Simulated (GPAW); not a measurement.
## 2H-TaSSe monolayer: work function by functional and basis

How far do functional and basis move the work function of 2H-TaSSe monolayer?

Main program and level: GPAW 26.7.0; GPAW, PAW setups; layer in a repeated cell with vacuum, relaxation of atoms and in-plane cell, in the first sound run; inputs show where later runs differ.

**1. Starting point**

The cell holds 3 atoms: 1 Se, 1 Ta and 1 S. Cell: a = 3.405 Å, b = 3.405 Å, c = 19.625 Å, α = 90.0°, β = 90.0°, γ = 120.0°. Vacuum lies along c.

**2. Relaxing the atoms**

The atoms are relaxed first, since the surface dipole, and with it the work function, follows the positions of the outer layers.

run.py

```python
import json
import numpy as np
from ase import Atoms
from ase.filters import FrechetCellFilter
from ase.optimize import BFGS
from gpaw import GPAW, PW

slab = Atoms(
    ['Se', 'Ta', 'S'],
    positions=[
        [-0.00000, 1.96588, 8.00000],
        [0.00000, 0.00000, 9.92297],
        [-0.00000, 1.96588, 11.62454]],
    cell=[[3.405, 0.0, 0.0], [-1.7025, 2.94882, 0.0], [0.0, 0.0, 19.6245]],
    pbc=[True, True, True])

slab.calc = GPAW(mode=PW(600), xc='PBE', kpts={'size': (9, 9, 1), 'gamma': True},
                 occupations={'name': 'fermi-dirac', 'width': 0.05}, nbands='160%',
                 convergence={'density': 1e-05}, maxiter=200,
                 symmetry={'tolerance': 1e-3}, txt='slab.txt')
result = {}
# The in-plane cell is free; stress needs a cell that repeats along all three vectors
path = []
opt = BFGS(FrechetCellFilter(slab, mask=[1, 1, 0, 0, 0, 1]), maxstep=0.2)
opt.attach(lambda: path.append((slab.get_potential_energy(), slab.positions.tolist(), slab.get_forces().tolist())))
result['relaxed'] = bool(opt.run(fmax=0.02, steps=45))
result['path'] = path
result['cell'] = slab.cell.tolist()
print('in-plane lattice', slab.cell.cellpar().round(4)[[0, 1, 5]])
energy = slab.get_potential_energy()
fermi = slab.calc.get_fermi_level()
v = slab.calc.get_electrostatic_potential().mean((0, 1)) - fermi
n = slab.calc.get_pseudo_density().mean((0, 1))
L = slab.cell[2, 2]
z = np.arange(len(v)) * L / len(v)
low, high = slab.positions[:, 2].min(), slab.positions[:, 2].max()
below, above = np.interp([low - 5.8, high + 5.8], z, v)
slopes = [np.interp(x, z, np.gradient(v, z)) for x in (low - 5.8, high + 5.8)]
eps = np.array([[slab.calc.get_eigenvalues(k, s) for k in range(len(slab.calc.get_ibz_k_points()))]
                for s in range(slab.calc.get_number_of_spins())]) - fermi
top, bottom = eps[eps < 0].max(), eps[eps > 0].min()
dipole = slab.get_dipole_moment()[2]
print(f'energy {energy:.4f} eV, Fermi level {fermi:.4f} eV, dipole {dipole:.5f} e A')
print(f'potential 5.8 A off the faces, from the Fermi level: lower {below:.4f} eV, upper {above:.4f} eV')
print(f'slope of the potential there: lower {slopes[0]:.5f}, upper {slopes[1]:.5f} eV/A')
print(f'nearest levels on the mesh: {top:.4f} and {bottom:.4f} eV')
print('magnetic moment', round(slab.get_magnetic_moment(), 3))
result.update(energy=energy, fermi=fermi, dipole=dipole, below=below, above=above, slopes=slopes, edges=[top, bottom],
              z=z.tolist(), v=v.tolist(), n=n.tolist(), positions=slab.positions.tolist(),
              forces=slab.get_forces(apply_constraint=False).tolist(), moments=slab.get_magnetic_moments().tolist())
json.dump(result, open('result.json', 'w'))
```

Launch:

```sh
> OMP_NUM_THREADS=1 OPENBLAS_NUM_THREADS=1 python run.py
```

Output:

```text
Step          Energy          fmax
BFGS:    0      -19.759456        2.493265
BFGS:    1      -19.936350        2.082757
BFGS:    2      -20.220577        0.873657
BFGS:    3      -20.257925        0.351303
BFGS:    4      -20.264170        0.342093
BFGS:    5      -20.279716        0.139844
BFGS:    6      -20.281321        0.070097
BFGS:    7      -20.281583        0.025596
BFGS:    8      -20.281597        0.011065
in-plane lattice [  3.4091   3.4091 120.    ]
energy -20.2709 eV, Fermi level -1.5877 eV, dipole -0.01889 e A
potential 5.8 A off the faces, from the Fermi level: lower 5.5690 eV, upper 5.6522 eV
slope of the potential there: lower -0.01735, upper -0.01735 eV/A
nearest levels on the mesh: -0.0358 and 0.0078 eV
magnetic moment 0.0
```

Wall time 2.4 min (1 thread of Intel Xeon 6975P-C (Granite Rapids), shared host); peak memory 0.32 GiB.

Numbers from this step:

- dipole along the normal: -0.01889 e·Å
- levels nearest the Fermi level on the mesh: -0.03583, 0.007779 eV from the Fermi level

Electrostatic potential energy of an electron (without an applied field's), less the Fermi level, planar mean against z:

```
z (Å)  electrostatic potential energy of an electron (without an applied field's), less the Fermi level, planar mean (eV)
    0                                                                                                                5.61
    1                                                                                                                5.59
    2                                                                                                                5.58
    3                                                                                                                5.56
    4                                                                                                                5.54
    5                                                                                                                5.52
    6                                                                                                                5.44
    7                                                                                                                4.09
    8                                                                                                               -15.0
    9                                                                                                               -4.45
   10                                                                                                               -19.4
   11                                                                                                               -8.12
   12                                                                                                               -1.38
   13                                                                                                                5.42
   14                                                                                                                5.70
   15                                                                                                                5.69
   16                                                                                                                5.67
   17                                                                                                                5.66
   18                                                                                                                5.64
   19                                                                                                                5.62
```

Table of pseudo valence density, planar mean by z:

```
z (Å)  pseudo valence density, planar mean (e/Å³)
  4.5                                      3.9e-5
  5.0                                      1.7e-4
  5.5                                      7.7e-4
  6.0                                     0.00347
  6.5                                      0.0158
  7.0                                      0.0705
  7.5                                       0.253
  8.0                                       0.282
  8.5                                       0.390
  9.0                                       0.396
  9.5                                       0.668
 10.0                                        1.13
 10.5                                       0.543
 11.0                                       0.466
 11.5                                       0.362
 12.0                                       0.285
 12.5                                      0.0864
 13.0                                      0.0178
 13.5                                     0.00347
 14.0                                      7.1e-4
 14.5                                      1.5e-4
 15.0                                      3.1e-5
```

The relaxation lowered the energy of the cell by 0.527 eV (energies extrapolated to zero smearing; the optimiser's log prints free energies). The largest force left on a free atom is 0.011 eV/Å.

**3. The slab's potential**

With the geometry fixed, the planar mean of the potential gives the vacuum level on each side.

This step: GPAW, PAW setups; slab in vacuum (GPAW 26.7.0).

The cell differs from the one that the last finished run ended in (c 19.625 → 19.234 Å).

run.py: that of step 2 with these lines changed.

```diff
@@ -3,4 +3,2 @@
 from ase import Atoms
-from ase.filters import FrechetCellFilter
-from ase.optimize import BFGS
 from gpaw import GPAW, PW
@@ -10,21 +8,14 @@
     positions=[
-        [-0.00000, 1.96588, 8.00000],
-        [0.00000, 0.00000, 9.92297],
-        [-0.00000, 1.96588, 11.62454]],
-    cell=[[3.405, 0.0, 0.0], [-1.7025, 2.94882, 0.0], [0.0, 0.0, 19.6245]],
-    pbc=[True, True, True])
+        [-0.00000, 1.96823, 8.00000],
+        [-0.00000, -0.00000, 9.72529],
+        [-0.00000, 1.96823, 11.23414]],
+    cell=[[3.40907, 0.0, 0.0], [-1.70453, 2.95234, 0.0], [0.0, 0.0, 19.2341]],
+    pbc=[True, True, False])
 
-slab.calc = GPAW(mode=PW(600), xc='PBE', kpts={'size': (9, 9, 1), 'gamma': True},
+slab.calc = GPAW(mode=PW(400), xc='PBE', kpts={'size': (9, 9, 1), 'gamma': True},
                  occupations={'name': 'fermi-dirac', 'width': 0.05}, nbands='160%',
                  convergence={'density': 1e-05}, maxiter=200,
+                 poissonsolver={'dipolelayer': 'xy'},
                  symmetry={'tolerance': 1e-3}, txt='slab.txt')
 result = {}
-# The in-plane cell is free; stress needs a cell that repeats along all three vectors
-path = []
-opt = BFGS(FrechetCellFilter(slab, mask=[1, 1, 0, 0, 0, 1]), maxstep=0.2)
-opt.attach(lambda: path.append((slab.get_potential_energy(), slab.positions.tolist(), slab.get_forces().tolist())))
-result['relaxed'] = bool(opt.run(fmax=0.02, steps=45))
-result['path'] = path
-result['cell'] = slab.cell.tolist()
-print('in-plane lattice', slab.cell.cellpar().round(4)[[0, 1, 5]])
 energy = slab.get_potential_energy()
```

Output:

```text
energy -20.2415 eV, Fermi level -1.5076 eV, dipole -0.01376 e A
potential 5.8 A off the faces, from the Fermi level: lower 5.4886 eV, upper 5.7374 eV
slope of the potential there: lower -0.00000, upper 0.00003 eV/A
nearest levels on the mesh: -0.0360 and 0.0078 eV
magnetic moment 0.0
```

Run time: 9.9 s. Hardware: 1 thread; peak memory 0.18 GiB.

Numbers from this step:

* dipole along the normal: -0.01376 e·Å
* levels nearest the Fermi level on the mesh: -0.03602, 0.007770 eV from the Fermi level
* upper work function: 5.737 eV
* lower work function: 5.489 eV

The electrostatic potential energy of an electron (without an applied field's), less the Fermi level, planar mean by z:

```
z (Å)  electrostatic potential energy of an electron (without an applied field's), less the Fermi level, planar mean (eV)
    0                                                                                                                5.61
    1                                                                                                                5.49
    2                                                                                                                5.49
    3                                                                                                                5.49
    4                                                                                                                5.49
    5                                                                                                                5.48
    6                                                                                                                5.37
    7                                                                                                                2.93
    8                                                                                                               -18.5
    9                                                                                                               -6.01
   10                                                                                                               -16.1
   11                                                                                                               -12.5
   12                                                                                                                1.75
   13                                                                                                                5.57
   14                                                                                                                5.73
   15                                                                                                                5.74
   16                                                                                                                5.74
   17                                                                                                                5.74
   18                                                                                                                5.74
   19                                                                                                                5.69
```

Pseudo valence density, planar mean against z:

z (Å), pseudo valence density, planar mean (e/Å³) and a bar from the least value:
```
     0.00       0.00 
     0.43       0.00 
     1.07       0.00 
     1.50       0.00 
     2.14       0.00 
     2.56       0.00 
     2.99       0.00 
     3.63       0.00 
     4.06       0.00 
     4.70       0.00 
     5.13       0.00 
     5.56       0.00 
     6.20       0.01 
     6.63       0.04 #
     7.27       0.23 ######
     7.69       0.35 #########
     8.12       0.26 #######
     8.76       0.39 ###########
     9.19       0.53 ##############
     9.83       1.12 ##############################
    10.26       0.57 ###############
    10.90       0.46 ############
    11.33       0.35 #########
    11.75       0.31 ########
    12.40       0.06 ##
    12.82       0.02 
    13.46       0.00 
    13.89       0.00 
    14.32       0.00 
    14.96       0.00 
    15.39       0.00 
    16.03       0.00 
    16.46       0.00 
    16.88       0.00 
    17.52       0.00 
    17.95       0.00 
    18.59       0.00 
    19.02       0.00
```

The potential is flat to 2.6e-5 eV/Å where it is read, so the vacuum is wide enough.

**4. Self-consistent run: xc = "LDA"**

The same geometry under LDA, to see how far the functional moves the levels against the vacuum.

run.py: that of step 3 with these lines changed.

```diff
@@ -14,3 +14,3 @@
 
-slab.calc = GPAW(mode=PW(400), xc='PBE', kpts={'size': (9, 9, 1), 'gamma': True},
+slab.calc = GPAW(mode=PW(400), xc='LDA', kpts={'size': (9, 9, 1), 'gamma': True},
                  occupations={'name': 'fermi-dirac', 'width': 0.05}, nbands='160%',
```

Output:

```text
energy -22.4812 eV, Fermi level -1.7852 eV, dipole -0.01111 e A
potential 5.8 A off the faces, from the Fermi level: lower 5.7762 eV, upper 5.9774 eV
slope of the potential there: lower -0.00000, upper 0.00003 eV/A
nearest levels on the mesh: -0.0432 and 0.0200 eV
magnetic moment 0.0
```

Elapsed: 9.5 s, on 1 thread; peak memory 0.18 GiB.

This step gave:

* dipole along the normal: -0.01111 e·Å
* levels nearest the Fermi level on the mesh: -0.04322, 0.02005 eV from the Fermi level
* upper work function: 5.977 eV
* lower work function: 5.776 eV

Electrostatic potential energy of an electron (without an applied field's), less the Fermi level, planar mean against z:

z (Å), electrostatic potential energy of an electron (without an applied field's), less the Fermi level, planar mean (eV) and a bar from the least value:
```
      0.0        5.9 ##############################
      0.5        5.8 ##############################
      1.0        5.8 ##############################
      1.5        5.8 ##############################
      2.0        5.8 ##############################
      2.5        5.8 ##############################
      3.0        5.8 ##############################
      3.5        5.8 ##############################
      4.0        5.8 ##############################
      4.5        5.8 ##############################
      5.0        5.8 ##############################
      5.5        5.8 ##############################
      6.0        5.7 ##############################
      6.5        5.2 #############################
      7.0        3.2 ###########################
      7.5       -4.8 #################
      8.0      -18.1 
      8.5       -7.0 ##############
      9.0       -5.6 ################
      9.5      -16.8 ##
     10.0      -15.8 ###
     10.5       -6.2 ###############
     11.0      -12.2 #######
     11.5       -9.7 ###########
     12.0        2.0 #########################
     12.5        5.2 #############################
     13.0        5.8 ##############################
     13.5        5.9 ##############################
     14.0        6.0 ##############################
     14.5        6.0 ##############################
     15.0        6.0 ##############################
     15.5        6.0 ##############################
     16.0        6.0 ##############################
     16.5        6.0 ##############################
     17.0        6.0 ##############################
     17.5        6.0 ##############################
     18.0        6.0 ##############################
     18.5        6.0 ##############################
     19.0        5.9 ##############################
```

Pseudo valence density, planar mean against z:

z (Å), pseudo valence density, planar mean (e/Å³) and a bar:
```
        4       0.00 
        5       0.00 
        6       0.01 
        7       0.12 ####
        8       0.24 ########
        9       0.42 ##############
       10       0.90 ##############################
       11       0.43 ##############
       12       0.19 ######
       13       0.01 
       14       0.00 
       15       0.00
```

Force by atom:

```
atom  x (eV/Å)  y (eV/Å)  z (eV/Å)   size
 Se1     0.000     0.000     0.671  0.671
 Ta2     0.000     0.000     0.035  0.035
  S3     0.000     0.000    -0.705  0.705
```

The upper face's work function is 5.977 eV, against 5.737 eV in the first plane-wave PBE run at this geometry.

(Continued in part 2 of 2.)

[Logs are printed without paths, hosts, clocks, repeated set-up lines and the standing remarks that a program may print on its own settings, such as how far it seeks lower states.]

[Hosts, paths, dates, database ids (printed as entryN), source tags and the programs' standing remarks are cut or masked in the printed files.]
